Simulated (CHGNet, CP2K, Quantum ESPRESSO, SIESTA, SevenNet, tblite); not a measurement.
# Twisted Janus MoSSe bilayer, 27.80° (78 atoms): one interaction energy, many methods

Aim: the interaction energy between the parts of twisted Janus MoSSe bilayer, 27.80° (78 atoms) at a plane-wave level, and what other programs and methods make of it.

The results are calculated values.

## (1) Set-up

The cell holds 78 atoms (26 Mo, 26 S and 26 Se), with edges of 11.61, 11.61 and 23.69 Å. Recipe: Janus MoSSe (a = 3.22 Å) under Janus MoSSe (a = 3.22 Å), bilayer, commensurate cell of 13 unit cells a layer, twist 27.80 deg; facing planes 3.23 Å apart; 14 Å of vacuum; layers as built, displaced by a Gaussian of 0.01 Å. Regions: layer 1, 39 atoms; layer 2, 39 atoms.

## (2) The reference input

Quantum ESPRESSO 7.5: Kohn-Sham DFT, PBE+D3(BJ), SSSP efficiency 1.3.0 pseudopotentials, plane waves. Its input, pw.in, for the unchanged cell:

```
&control
  calculation = 'scf'
  pseudo_dir = './pseudo'
  outdir = './tmp'
  disk_io = 'none'
  tprnfor = .true.
/
&system
  ibrav = 0
  nat = 78
  ntyp = 3
  ecutwfc = 45
  ecutrho = 360
  nosym = .true.
  occupations = 'smearing'
  smearing = 'fd'
  degauss = 0.003675
  vdw_corr = 'dft-d3'
  dftd3_version = 4
  dftd3_threebody = .false.
/
&electrons
  conv_thr = 3.9e-07
  electron_maxstep = 100
  mixing_beta = 0.4
  mixing_mode = 'local-TF'
  diagonalization = 'david'
/
ATOMIC_SPECIES
Mo 95.950 Mo.upf
S 32.060 S.upf
Se 78.971 Se.upf
CELL_PARAMETERS angstrom
11.60990 0.00000 0.00000
-5.80495 10.05447 0.00000
0.00000 0.00000 23.69000
ATOMIC_POSITIONS crystal
Mo 0.12700 0.17910 0.36694
S 0.17811 0.04994 0.43194
Se 0.17964 0.05266 0.29615
Mo 0.20576 0.48813 0.36736
[... 72 atom lines left out ...]
S 0.94681 0.82014 0.70410
Se 0.94834 0.82014 0.56774
K_POINTS gamma
```

```console
$ OMP_NUM_THREADS=1 mpirun -np 4 pw.x -in pw.in > output.txt
```

Run time: 11 min. Hardware: 4 MPI ranks of Arm Neoverse V1, shared host; peak memory 6.4 GiB; 43 min of CPU time.

It converged with an r.m.s. force component of 0.20 eV/Å.

## (3) Levels of theory

Every level solves the same cells as single points, and levels with atom-centred bases add cells with ghost atoms. CPU time is summed over a level's finished runs, on a host shared with the other runs, so it is rough; the force column is the median over cells of the r.m.s. difference of force components from the reference.

```
                       level                      basis or training data  k-points  runs finished  CPU time  peak memory (GiB)  force difference (meV/Å)
              QE, PBE+D3(BJ)     plane waves, SSSP efficiency, 45/360 Ry         Γ         3 of 3    80 min                6.4                 reference
CP2K double zeta, PBE+D3(BJ)        DZVP-UZH, GTH-PBE potentials, 600 Ry         Γ         5 of 5         -                  -                       126
             tblite GFN1-xTB  tight binding with its own dispersion term         Γ         3 of 3         -                  -                       329
               CHGNet r2SCAN           trained on r2SCAN plane-wave data         -         3 of 3         -                  -                       159
                  SevenNet 0          trained on PBE(+U) plane-wave data         -         3 of 3         -                  -                       137
```

The reference's own r.m.s. force component runs from 193 to 204 meV/Å over these cells.

## (4) Interaction energy

Whole cell less its two parts, each frozen at its place in the whole and solved in the same cell at the same level, so that each level's energy zero cancels. The face is 116.7 Å²; the nearest atoms of the two parts stand 3.23 Å apart. Counterpoise: each part solved again with the other's basis functions left in place, without its atoms.

| level | interaction (eV) | per area (meV/Å²) | with counterpoise (meV/Å²) | pairwise dispersion term (meV/Å²) | the rest (meV/Å²) | net force on the upper part, outwards (eV/Å) |
| --- | --- | --- | --- | --- | --- | --- |
| QE, PBE+D3(BJ) | -3.196 | -27.4 | - | -34.2 | 6.8 | 0.28 |
| CP2K double zeta, PBE+D3(BJ) | -3.454 | -29.6 | -27.3 | -33.9 | 4.3 | 0.18 |
| tblite GFN1-xTB | -1.764 | -15.1 | - | - | - | -2.41 |
| CHGNet r2SCAN | 0.093 | 0.8 | - | - | - | 1.13 |
| SevenNet 0 | 0.574 | 4.9 | - | - | - | 1.73 |

The rest is the uncorrected interaction less the dispersion term. Worked for the reference: -72554.3208 eV for the whole, less -36275.5583 and -36275.5668 eV for the parts, leaves -3.1957 eV; over 116.7 Å² that is -27.4 meV/Å², or -0.44 J/m².

## (5) Gaps

Highest filled to lowest empty Kohn-Sham level on the runs' k-points, in eV; a dash marks partly filled levels or a spacing under 0.15 eV.

| level | whole | lower part | upper part |
| --- | --- | --- | --- |
| QE, PBE+D3(BJ) | 1.14 | 1.90 | 1.91 |
| CP2K double zeta, PBE+D3(BJ) | 1.13 | 1.91 | 1.91 |

## (6) Findings

With plane waves (PBE+D3(BJ)) the parts bind by 27.4 meV/Å² at this geometry: the dispersion term gives -34.2 and the rest 6.8 meV/Å². The reference's net force on the upper part is 0.28 eV/Å away from the lower one, so its minimum lies at another spacing. CP2K double zeta, PBE+D3(BJ) gives -29.6 meV/Å²; counterpoise takes 2.3 off the binding and leaves -27.3, closer to the reference, which lies between the two.

CP2K double zeta, PBE+D3(BJ) shares the reference's dispersion term within 1 meV/Å², so agreement with it tests only the rest. The net force on the upper part has the other sign in tblite GFN1-xTB. The learned potentials give 0.8 (CHGNet r2SCAN) and 4.9 (SevenNet 0) meV/Å². They carry no dispersion term, so the fair yardstick is the reference without it, 6.8 meV/Å² (a potential trained on r2SCAN data answers to another functional). tblite GFN1-xTB gives -15.1 meV/Å², 0.55 times the reference. The gap of the whole cell runs from 1.13 to 1.14 eV over the DFT levels.

**Limits.** A layer with unlike faces bears a dipole, and the binding hangs on which face it turns to the gap (see the recipe and the input). The parts are frozen, so their deformation isn't counted. Without counterpoise, atom-centred bases tend to overbind, since each part borrows the other's functions; counterpoise can overcorrect a small basis. The parts also feel their periodic images across the vacuum, and no dipole correction is made. No level relaxed the geometry, so these aren't equilibrium binding energies. The reference samples only Γ, in a cell whose shortest periodic width is 10 Å. The reference isn't exact: its cutoffs and mesh weren't converged further here. The learned potentials mimic data converged in k, so the sampling error of the reference's coarse mesh counts against them here, while programs on the same mesh share it. CP2K warns in some runs that its smearing reaches the highest orbitals computed, so too few empty orbitals were added. Spin–orbit coupling is left out. The reference has no spin polarisation, so local moments can't form. Where levels are smeared, the DFT runs use Fermi–Dirac occupations at 580 K (0.05 eV), and energies are free energies.

[Logs are printed without paths, hosts, clocks, repeated set-up lines and the standing remarks that a program may print on its own settings, such as how far it seeks lower states.]

[Hosts, paths, dates, database ids (printed as entryN), source tags and the programs' standing remarks are cut or masked in the printed files.]
